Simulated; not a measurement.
# 1 ML Fe on W(110), 2 substrate layers: parallel and opposed starts

Does 1 ML Fe on W(110), 2 substrate layers prefer parallel or opposed moments?

Method: r²SCAN; plane-wave spin-polarised DFT, collinear, PAW, self-consistent single point; PAW set soft_1.

In doubt: couplings from runs with rigid moments are approximate, which bears on exchange couplings and what follows from them.

## Step 1: Starting point

The cell holds 3 atoms: 2 W and 1 Fe. Its edges and angles: a = 2.741 Å, b = 2.741 Å, c = 18.339 Å, α = 90.0°, β = 90.0°, γ = 109.5°. pseudomorphic film on a typed substrate lattice, hard-sphere layer spacings, unrelaxed, 14 A of vacuum. Vacuum lies along c.

## Step 2: Run 1 (ferro +)

The density is converged from the given moments; the state reached depends on that start.

All moments start parallel, the simplest order.

input.yaml

```yaml
crystal:
  lattice:
    - [1.582345, -2.237774, 0.0]
    - [1.582345, 2.237774, 0.0]
    - [0.0, 0.0, 18.338947]
  atoms:
    - { symbol: W, position: [0.0, 0.0, 0.381701] }
    - { symbol: W, position: [0.5, 0.5, 0.503724] }
    - { symbol: Fe, position: [0.0, 0.0, 0.618299], spin: 2.8 }
magnetization:
  spin_polarized: true
kpoints:
  mp_grid: { grid: [14, 14, 1] }
hamiltonian:
  xc: r2scan
  pseudopotentials: { kind: paw, paw: { folder: soft_1 } }
scf:
  occupations: { method: fermi_dirac, width: 0.1 }
  lower_state_search: "off"
checkpoint:
  write: ground.run
  compress: false
  write_wavefunctions: false
  write_every: 100000
```

The run is started by

```console
$ dft run input.yaml --threads 4 --pin off --max-ram 8192MiB --backend cpu --events-out ev --progress --plain --runs-dir out
```

Numbers of over 12 decimals in the logs are rounded to 6 here.

The log of the run:

```text
Engine: dft, x86_64-unknown-linux-gnu
Pseudopotentials: kind: paw
Pseudopotential: W, paw, valence charge 14, recommended cutoff 500 eV (meta_gga), soft_1/W.paw
Pseudopotential: Fe, paw, valence charge 16, recommended cutoff 500 eV (meta_gga), soft_1/Fe.paw
Functional definition: r2SCAN
  parameter k0 = 0.174
  parameter k1 = 0.065
  parameter a1 = 4.9479
  exchange = r2scan_x(k0 = k0, k1 = k1, a1 = a1)
  correlation = r2scan_c
Crystal: 3 atoms, lattice volume = 129.874 Å³
Basis set: ecut = 500 eV, 3239 PW (Γ), exchange–correlation on 80×80×540 points (64 copies of the dense FFT grid, shifted against one another)
Bands: 29, of which v1, the nominal top of the filled ones, is band 22 counted from 1 (21 counted from 0)
Symmetry: 4 space group operations
Space group: Cmm2 (ITA 35), of the structure as read, at distance tolerance 5.1e-5 Å
Magnetic group: BNS 35.165 (UNI 263), of the structure as read, at distance tolerance 5.1e-5 Å
k-points: 57 of 196
Non-local potential: W, projectors of the file, l = 0: 3, l = 1: 2, l = 2: 2, l = 3: 1
Non-local potential: Fe, projectors of the file, l = 0: 3, l = 1: 2, l = 2: 3, l = 3: 1
PAW form: soft (Blöchl's): semilocal exchange-correlation on the pseudo side does not see the compensation charge
PAW frozen core: W, regenerated for the run's functional (the file was generated under x = pbe(κ = 0.804, μ = 0.219515), c = pbe(β = 0.066725))
PAW frozen core: Fe, regenerated for the run's functional (the file was generated under x = pbe(κ = 0.804, μ = 0.219515), c = pbe(β = 0.066725))
PAW one-centre angular grid: W, 590 points (default); XC on 160 Gauss nodes
PAW one-centre angular grid: Fe, 590 points (default); XC on 160 Gauss nodes
Initial density: superposition of atomic densities (neutral atoms: chi_scale 0, normalization atom)
Starting moments: Σ|m| = 2.8 μB on 1 of 3 sites
Initial wavefunctions: pseudopotential atomic-orbital guess
Functional: x = r2scan, c = r2scan; τ floored in thin density (d = 2e-4 eV/Å³)
SCF iter   1: F=-25268.549256 eV  HF=-25279.870924 eV  |F-HF|=1.13e1  |Δ(HF+E_count)|=         —  Δρ=2.62e-2 (↑2.62e-2 ↓2.46e-2)  dr2=1.31e1  dr2_τ=3.50e-2  dr2_m=6.39e-2  M=2.817 μB ∫|m|=2.911 μB  β_m=1.00  ethr=3.10e-3  ⟨swp⟩=7.9  Hψ=16658  notcnv=0
preconditioner: auto → LDOS  [metal: Δε(μ)=0.003 eV  Ē_g=5.387 eV  σ=0.100 eV  W_gap=0.01  n_scr=12 (ndim 8)  ℏωp=14.6 eV  f_vac=0.545  D(μ)=3.48/eV (n_scr^D=12)]
spin=Collinear: LDOS preconditioning applied to the charge; magnetization (m = ρ↑ − ρ↓) channel mixes plain (no charge-response kernel on spin).
SCF iter   2: F=-25276.338592 eV  HF=-25279.328111 eV  |F-HF|=2.99e0  |Δ(HF+E_count)|=   5.43e-1  Δρ=1.90e-2 (↑1.90e-2 ↓1.30e-2)  dr2=3.90e0  dr2_τ=1.17e-2  dr2_m=8.58e-2  M=2.857 μB ∫|m|=3.124 μB  β_m=1.00  ethr=3.10e-3  ⟨swp⟩=2.5  Hψ=6583  notcnv=0  defer=4  κ⁻¹=1.0e0(r=1)
SCF iter   3: F=-25279.199304 eV  HF=-25279.096818 eV  |F-HF|=1.02e-1  |Δ(HF+E_count)|=   2.31e-1  Δρ=7.95e-3 (↑7.95e-3 ↓6.42e-3)  dr2=2.77e-1  dr2_τ=4.96e-3  dr2_m=2.67e-2  M=2.853 μB ∫|m|=3.266 μB  β_m=1.00  ethr=3.10e-3  ⟨swp⟩=2.8  Hψ=5937  notcnv=0  defer=4  κ⁻¹=1.3e-2(r=2)
SCF iter   4: F=-25279.373993 eV  HF=-25279.189163 eV  |F-HF|=1.85e-1  |Δ(HF+E_count)|=   9.23e-2  Δρ=4.31e-3 (↑4.31e-3 ↓3.94e-3)  dr2=5.24e-2  dr2_τ=6.23e-4  dr2_m=6.39e-3  M=2.855 μB ∫|m|=3.345 μB  β_m=1.00  ethr=6.28e-4  ⟨swp⟩=2.3  Hψ=6110  notcnv=0  defer=5  κ⁻¹=2.9e-3(r=3)
SCF iter   5: F=-25279.402899 eV  HF=-25279.288554 eV  |F-HF|=1.14e-1  |Δ(HF+E_count)|=   9.94e-2  Δρ=2.19e-3 (↑2.19e-3 ↓1.80e-3)  dr2=6.41e-3  dr2_τ=1.36e-4  dr2_m=2.66e-3  M=2.867 μB ∫|m|=3.393 μB  β_m=1.20  ethr=1.19e-4  ⟨swp⟩=2.4  Hψ=6525  notcnv=0  defer=5
Mixer restart at iter 5: flushing history
spin-set hold released at iteration 5 (site moments contracting): the magnetisation degrees of freedom join the quasi-Newton model from the next iteration; the mixer history was flushed
SCF iter   6: F=-25279.402865 eV  HF=-25279.330823 eV  |F-HF|=7.20e-2  |Δ(HF+E_count)|=   4.23e-2  Δρ=1.65e-3 (↑1.08e-3 ↓1.65e-3)  dr2=1.07e-2  dr2_τ=5.73e-5  dr2_m=8.75e-4  M=2.891 μB ∫|m|=3.435 μB  β_m=1.20  ethr=1.46e-5  ⟨swp⟩=2.3  Hψ=5754  notcnv=0  defer=5  κ⁻¹=1.0e0(r=1)
SCF iter   7: F=-25279.401581 eV  HF=-25279.342962 eV  |F-HF|=5.86e-2  |Δ(HF+E_count)|=   1.21e-2  Δρ=1.61e-3 (↑9.48e-4 ↓1.61e-3)  dr2=1.28e-2  dr2_τ=4.64e-5  dr2_m=6.97e-4  M=2.898 μB ∫|m|=3.443 μB  β_m=1.20  ethr=1.46e-5  ⟨swp⟩=1.0  Hψ=3769  notcnv=0  defer=5  κ⁻¹=1.5e-3(r=2)
SCF iter   8: F=-25279.401657 eV  HF=-25279.343560 eV  |F-HF|=5.81e-2  |Δ(HF+E_count)|=   5.99e-4  Δρ=1.60e-3 (↑9.43e-4 ↓1.60e-3)  dr2=1.28e-2  dr2_τ=4.60e-5  dr2_m=6.91e-4  M=2.898 μB ∫|m|=3.443 μB  β_m=1.20  ethr=1.46e-5  ⟨swp⟩=1.1  Hψ=3765  notcnv=0  defer=5  κ⁻¹=1.4e-5(r=3)
SCF iter   9: F=-25279.409151 eV  HF=-25279.398695 eV  |F-HF|=1.05e-2  |Δ(HF+E_count)|=   5.51e-2  Δρ=1.53e-3 (↑1.01e-3 ↓1.53e-3)  dr2=6.90e-3  dr2_τ=1.67e-4  dr2_m=1.40e-3  M=2.939 μB ∫|m|=3.473 μB  β_m=1.20  ethr=1.46e-5  ⟨swp⟩=2.9  Hψ=7454  notcnv=0  defer=5  κ⁻¹=1.3e-5(r=4)
[...]
SCF iter  11: F=-25279.417168 eV  HF=-25279.416037 eV  |F-HF|=1.13e-3  |Δ(HF+E_count)|=   4.50e-3  Δρ=3.62e-4 (↑3.62e-4 ↓3.36e-4)  dr2=2.02e-4  dr2_τ=1.59e-5  dr2_m=6.62e-5  M=2.956 μB ∫|m|=3.496 μB  β_m=1.20  ethr=2.20e-6  ⟨swp⟩=2.9  Hψ=7552  notcnv=0  defer=4  κ⁻¹=3.6e-6(r=6)
SCF iter  12: F=-25279.417393 eV  HF=-25279.416664 eV  |F-HF|=7.29e-4  |Δ(HF+E_count)|=   6.27e-4  Δρ=2.21e-4 (↑2.08e-4 ↓2.21e-4)  dr2=1.12e-4  dr2_τ=4.41e-6  dr2_m=1.60e-5  M=2.956 μB ∫|m|=3.499 μB  β_m=1.20  ethr=4.58e-7  ⟨swp⟩=2.8  Hψ=5827  notcnv=0  defer=4  κ⁻¹=3.2e-6(r=7)
SCF iter  13: F=-25279.417492 eV  HF=-25279.417267 eV  |F-HF|=2.25e-4  |Δ(HF+E_count)|=   6.03e-4  Δρ=1.67e-4 (↑1.40e-4 ↓1.67e-4)  dr2=3.26e-5  dr2_τ=2.27e-6  dr2_m=7.07e-6  M=2.952 μB ∫|m|=3.496 μB  β_m=1.20  ethr=2.56e-7  ⟨swp⟩=2.6  Hψ=6506  notcnv=0  defer=4  κ⁻¹=2.0e-6(r=8)
SCF iter  14: F=-25279.417556 eV  HF=-25279.417496 eV  |F-HF|=5.99e-5  |Δ(HF+E_count)|=   2.30e-4  Δρ=1.19e-4 (↑7.93e-5 ↓1.19e-4)  dr2=1.38e-5  dr2_τ=3.05e-7  dr2_m=1.19e-6  M=2.951 μB ∫|m|=3.494 μB  β_m=1.20  ethr=7.41e-8  ⟨swp⟩=2.8  Hψ=6389  notcnv=0  defer=4  κ⁻¹=3.4e-6(r=8)
SCF iter  15: F=-25279.417597 eV  HF=-25279.417574 eV  |F-HF|=2.35e-5  |Δ(HF+E_count)|=   7.73e-5  Δρ=8.69e-5 (↑5.12e-5 ↓8.69e-5)  dr2=6.69e-6  dr2_τ=1.08e-7  dr2_m=6.55e-7  M=2.949 μB ∫|m|=3.492 μB  β_m=1.20  ethr=3.13e-8  ⟨swp⟩=3.0  Hψ=6612  notcnv=0  defer=4  κ⁻¹=5.3e-6(r=8)
SCF iter  16: F=-25279.417621 eV  HF=-25279.417607 eV  |F-HF|=1.35e-5  |Δ(HF+E_count)|=   3.40e-5  Δρ=5.73e-5 (↑3.78e-5 ↓5.73e-5)  dr2=3.07e-6  dr2_τ=4.67e-8  dr2_m=1.77e-7  M=2.950 μB ∫|m|=3.492 μB  β_m=1.20  ethr=1.52e-8  ⟨swp⟩=2.8  Hψ=6210  notcnv=0  defer=4  κ⁻¹=2.7e-5(r=8)
SCF iter  17: F=-25279.417633 eV  HF=-25279.417627 eV  |F-HF|=6.38e-6  |Δ(HF+E_count)|=   1.96e-5  Δρ=3.62e-5 (↑2.37e-5 ↓3.62e-5)  dr2=1.19e-6  dr2_τ=1.71e-8  dr2_m=1.07e-7  M=2.951 μB ∫|m|=3.492 μB  β_m=1.20  ethr=6.98e-9  ⟨swp⟩=3.0  Hψ=6637  notcnv=0  defer=4  κ⁻¹=2.7e-5(r=8)
SCF iter  18: F=-25279.417639 eV  HF=-25279.417638 eV  |F-HF|=1.26e-6  |Δ(HF+E_count)|=   1.08e-5  Δρ=1.61e-5 (↑1.09e-5 ↓1.61e-5)  dr2=3.20e-7  dr2_τ=4.05e-9  dr2_m=1.38e-8  M=2.951 μB ∫|m|=3.492 μB  β_m=1.20  ethr=2.70e-9  ⟨swp⟩=3.0  Hψ=6889  notcnv=0  defer=4  κ⁻¹=3.8e-5(r=8)
SCF iter  19: F=-25279.417640 eV  HF=-25279.417639 eV  |F-HF|=2.00e-7  |Δ(HF+E_count)|=   1.59e-6  Δρ=1.09e-5 (↑6.87e-6 ↓1.09e-5)  dr2=2.93e-7  dr2_τ=1.81e-9  dr2_m=1.02e-8  M=2.951 μB ∫|m|=3.491 μB  β_m=1.20  ethr=7.27e-10  ⟨swp⟩=2.7  Hψ=6283  notcnv=0  defer=4  κ⁻¹=1.4e-4(r=8)
SCF iter  20: F=-25279.417640 eV  HF=-25279.417640 eV  |F-HF|=3.14e-8  |Δ(HF+E_count)|=   6.84e-7  Δρ=2.57e-6 (↑2.28e-6 ↓2.57e-6)  dr2=1.79e-8  dr2_τ=2.69e-10  dr2_m=1.26e-9  M=2.951 μB ∫|m|=3.491 μB  ethr=2.27e-10  ⟨swp⟩=1.9  Hψ=10371  notcnv=0
SCF 1 converged in 20 iterations: F = -25279.417640 eV  dr2 = 1.79e-8
  greatest PAW one-centre occupation: 1.003 electrons in one spin orbital (limit 2), on the Fe atom at site 2 (counted from 0), in its partial waves of l = 1
this state was not tested for a lower state beside it, because the mixer in use, unlike msr1, does not test its closes by its own steps (another_mixer; see scf.mixing.algorithm and scf.lower_state_search)
SCF converged after 20 iterations
Magnetization: 2.9507 μB (23.4754 up, 20.5246 down)
Absolute magnetization: 3.4946 μB (∫|ρ↑−ρ↓|, with the PAW one-centre terms)
Spin contamination: 0.3366 ħ² per cell (⟨S²⟩ above its minimum at these occupations)
Per-site moments (μB) at R_I (Å): [(0.016799, 1.130539), (-0.060368, 1.085023), (3.084012, 1.085023)]
Free energy (F): -25279.417640 eV
Harris-Foulkes:  -25279.417640 eV  (|F-HF|=3.14e-8)
Internal energy: -25279.334612 eV  (E = F + TS)
E sigma→0 (E₀):  -25279.376126 eV
Entropy (-TS):   -0.083028 eV (-27.676 meV/atom)
Fermi energy:    4.100870 eV
--- Per-component energies (eV) ---
  E_band       = -1163.740365
  E_kinetic    = 1163.833320
  E_local      = -36041.548748  (includes V_loc(G=0)·N_el)
  E_nonlocal   = 247.317564
  E_hartree    = 17386.678967
  E_xc         = -600.189438
  E_vxc        = -653.756507  (∫ρ·V_xc dr)
  E_paw        = -18611.705542  (= ΣΔE_a)
  E_vpaw       = -690.488379  (= ΣTr[D̂ρ^β])
  E_aug_tail   = -0.001023  (compensation charges beyond the density's cutoff)
  E_vtau       = 37.526838  (kinetic-family band-sum trace: ∫τ·v_τ [+ j·A + Jᵃ·Aᵃ] dr)
  E_ewald      = 11177.746068
  E_core_change = -1.465782  (= ΣΔE_core)
  E_smearing   = -0.083028  (= −TS)
  E_closure    = 0.000000  (closes the sum)
  Σ components = -25279.417640   (vs F -25279.417640, Δ=0.00e0)
```

The job ended after 56 s (4 threads of AMD EPYC 7R43, shared host; peak memory 0.87 GiB; 3.2 min of CPU time).

Site moment by atom:

| atom | site moment (μB) |
| --- | --- |
| W1 | 0.02 |
| W2 | -0.06 |
| Fe3 | 3.08 |

The run ends ferromagnetic, with moments up to 3.08 μB.

## Step 3: Run 2 (antiferro q=(1/2,1/2,0) +−)

Wavevectors q are in fractions of the reciprocal vectors of the first cell as typed.

Opposed moments come next; the k mesh has the same density, so that energies compare.

This order needs a doubled cell of 6 atoms.

input.yaml, the sections that differ from step 2:

```yaml
crystal:
  lattice:
    - [3.16469, -4.475548, 0.0]
    - [3.16469, 0.0, 0.0]
    - [0.0, 0.0, 18.338947]
  atoms:
    - { symbol: W, position: [0.0, 0.0, 0.381701] }
    - { symbol: W, position: [0.5, 0.0, 0.381701] }
    - { symbol: W, position: [0.0, 0.5, 0.503724] }
    - { symbol: W, position: [0.5, 0.5, 0.503724] }
    - { symbol: Fe, position: [0.0, 0.0, 0.618299], spin: 2.8 }
    - { symbol: Fe, position: [0.5, 0.0, 0.618299], spin: -2.8 }
kpoints:
  mp_grid: { grid: [7, 14, 1] }
# magnetization, hamiltonian, scf, checkpoint: as in step 2
```

The log of the run:

```text
[...]
Crystal: 6 atoms, lattice volume = 259.748 Å³
Basis set: ecut = 500 eV, 6553 PW (Γ), exchange–correlation on 160×96×540 points (64 copies of the dense FFT grid, shifted against one another)
Bands: 57, of which v1, the nominal top of the filled ones, is band 44 counted from 1 (43 counted from 0)
[... 1 set-up line left out ...]
[...]
k-points: 32 of 98
[...]
Starting moments: Σ|m| = 5.6 μB on 2 of 6 sites
Starting magnetic order: antiferromagnet; a translation exchanges its spin sublattices: spin-degenerate at every k-point
[...]
SCF iter   1: F=-50536.600073 eV  HF=-50559.396860 eV  |F-HF|=2.28e1  |Δ(HF+E_count)|=         —  Δρ=2.59e-2 (↑2.59e-2 ↓2.59e-2)  dr2=2.62e1  dr2_τ=7.08e-2  dr2_m=9.52e-2  M=0.000 μB ∫|m|=5.590 μB  β_m=1.00  ethr=3.10e-3  ⟨swp⟩=8.5  Hψ=8387  notcnv=0  defer=2
[...]
SCF iter  19: F=-50558.598049 eV  HF=-50558.598049 eV  |F-HF|=1.20e-8  |Δ(HF+E_count)|=   5.63e-7  Δρ=1.51e-6 (↑1.51e-6 ↓1.51e-6)  dr2=1.45e-9  dr2_τ=1.11e-10  dr2_m=4.99e-9  M=0.000 μB ∫|m|=6.986 μB  ethr=2.92e-11  ⟨swp⟩=3.0  Hψ=4786  notcnv=0
SCF 1 converged in 19 iterations: F = -50558.598049 eV  dr2 = 1.45e-9
[...]
SCF converged after 19 iterations
Magnetization: 0.0000 μB (44.0000 up, 44.0000 down)
Absolute magnetization: 6.9893 μB (∫|ρ↑−ρ↓|, with the PAW one-centre terms)
[...]
Per-site moments (μB) at R_I (Å): [(0.074306, 1.130539), (-0.074306, 1.130539), (-0.143894, 1.085023), (0.143894, 1.085023), (2.987259, 1.085023), (-2.987259, 1.085023)]
Free energy (F): -50558.598049 eV
[...]
Internal energy: -50558.434230 eV  (E = F + TS)
E sigma→0 (E₀):  -50558.516139 eV
Entropy (-TS):   -0.163819 eV (-27.303 meV/atom)
Fermi energy:    4.108371 eV
[...]
```

The job ended after 67 s (4 threads; peak memory 1.6 GiB).

Site moment by atom:

| atom | site moment (μB) |
| --- | --- |
| W1 | 0.07 |
| W2 | -0.07 |
| W3 | -0.14 |
| W4 | 0.14 |
| Fe5 | 2.99 |
| Fe6 | -2.99 |

The run ends antiferromagnetic, with moments up to 2.99 μB, 39.5 meV an atom above the first run in free energy.

## Step 4: Start 3: antiferro q=(0,1/2,0) +−

The density is converged from the given moments; the state reached depends on that start.

The cell is doubled to 6 atoms to hold this order.

This run holds the same structure in another cell (a 5.481 → 2.741 Å, b 3.165 → 5.481 Å, γ 54.7 → 109.5°).

input.yaml, the sections that differ from step 3:

```yaml
crystal:
  lattice:
    - [1.582345, -2.237774, 0.0]
    - [3.16469, 4.475548, 0.0]
    - [0.0, 0.0, 18.338947]
  atoms:
    - { symbol: W, position: [0.0, 0.0, 0.381701] }
    - { symbol: W, position: [0.0, 0.5, 0.381701] }
    - { symbol: W, position: [0.5, 0.25, 0.503724] }
    - { symbol: W, position: [0.5, 0.75, 0.503724] }
    - { symbol: Fe, position: [0.0, 0.0, 0.618299], spin: 2.8 }
    - { symbol: Fe, position: [0.0, 0.5, 0.618299], spin: -2.8 }
kpoints:
  mp_grid: { grid: [14, 7, 1] }
# magnetization, hamiltonian, scf, checkpoint: as in step 3
```

The log of the run:

```text
[...]
Crystal: 6 atoms, lattice volume = 259.748 Å³
Basis set: ecut = 500 eV, 6531 PW (Γ), exchange–correlation on 80×160×540 points (64 copies of the dense FFT grid, shifted against one another)
Bands: 57, of which v1, the nominal top of the filled ones, is band 44 counted from 1 (43 counted from 0)
Symmetry: 2 space group operations
[...]
k-points: 50 of 98
[...]
Per-site moments (μB) at R_I (Å): [(-0.043359, 1.130539), (0.043359, 1.130539), (-5.542808259562137e-17, 1.085023), (-6.615817986575595e-17, 1.085023), (3.061385, 1.085023), (-3.061385, 1.085023)]
Free energy (F): -50558.808783 eV
[...]
Internal energy: -50558.655869 eV  (E = F + TS)
E sigma→0 (E₀):  -50558.732326 eV
Entropy (-TS):   -0.152914 eV (-25.486 meV/atom)
Fermi energy:    4.151324 eV
[...]
[key lines of the parts left out:]
SCF converged after 22 iterations
Magnetization: 0.0000 μB (44.0000 up, 44.0000 down)
```

Run time: 94 s. Hardware: 4 threads; peak memory 1.7 GiB.

Site moment by atom:

| atom | site moment (μB) |
| --- | --- |
| W1 | -0.04 |
| W2 | 0.04 |
| W3 | 0.00 |
| W4 | 0.00 |
| Fe5 | 3.06 |
| Fe6 | -3.06 |

The run ends antiferromagnetic, with moments up to 3.06 μB, 4.42 meV an atom above the first run in free energy.

## Step 5: Energies of the orders

Lowest of the starts tried; no proof of the ground state. Ranking, by row:

| typed order | final state | order kept | energy over the lowest (meV an atom) | energy (meV a magnetic atom) | largest moment (μB) | net moment (μB a cell) | atoms |
| --- | --- | --- | --- | --- | --- | --- | --- |
| ferro + | ferromagnetic | yes | 0 | 0 | 3.084 | 2.951 | 3 |
| antiferro q=(0,1/2,0) +- | antiferromagnetic | yes | 4.416 | 13.25 | 3.061 | 0 | 6 |
| antiferro q=(1/2,1/2,0) +- | antiferromagnetic | yes | 39.54 | 118.6 | 2.987 | 0 | 6 |

## Step 6: Check by the couplings

Couplings from a run on the lowest state (rigid moments), for some of the shells:

| pair | distance (Å) | mean J (meV) | range within the shell (meV) |
| --- | --- | --- | --- |
| Fe–Fe | 2.74 | 22.8 | 0 |
| Fe–Fe | 3.16 | -9.30 | 0 |
| Fe–Fe | 4.48 | 1.58 | 0 |
| Fe–Fe | 5.25 | 3.70 | 0 |
| Fe–Fe | 5.48 | -1.59 | 0 |
| Fe–Fe | 6.33 | 0.645 | 0 |
| Fe–Fe | 6.90 | -0.564 | 0 |
| Fe–Fe | 7.75 | 0.847 | 0 |

With E = −Σ J e·e over ordered pairs, summed pair by pair out to 8.22 Å, the orders cost (meV a magnetic atom):

| typed order | self-consistent | from the couplings |
| --- | --- | --- |
| ferro + | 0.0 | 0.0 |
| antiferro q=(0,1/2,0) +- | 13.2 | 76.4 |
| antiferro q=(1/2,1/2,0) +- | 118.6 | 200.9 |

## Step 7: Results

| Item | Value |
| --- | --- |
| lowest state found | ferromagnetic (typed ferro +) |
| largest site moment in that state | 3.08 μB |
| net moment a cell in that state | 2.95 μB |
| next state | antiferromagnetic, 13.2 meV a magnetic atom higher |

In words: Of the runs that finished, the ferromagnetic state from the start «ferro +» lies lowest, with moments up to 3.08 μB, 13 meV a magnetic atom below the next, an antiferromagnetic state. The moments on Fe change by no more than 4 % between the orders, so they keep their size. The couplings rank the orders as the self-consistent runs do; the largest miss is 82.3 meV, on an order at 119 meV. These are free energies at a smearing of 0.1 eV.

**Limits.** Only free energies at a smearing of 0.1 eV are compared; with states at the Fermi level the differences shift at zero width. Only the starts of this study were tried; further patterns, canted and longer-period orders are not in the ranking. The program's own search for lower states was off in the run that this rests on.

[Logs and program files are shortened in this print: banners, set-up blocks, solver, clock and traceback lines can be left out without a mark of their own.]

[Logs are printed without paths, hosts, clocks, repeated set-up lines and the standing remarks that a program may print on its own settings, such as how far it seeks lower states.]

[Hosts, paths, dates, database ids (printed as entryN), source tags and the programs' standing remarks are cut or masked in the printed files.]

[Where a cell is said to come from a database of computed structures, the database is the Materials Project.]
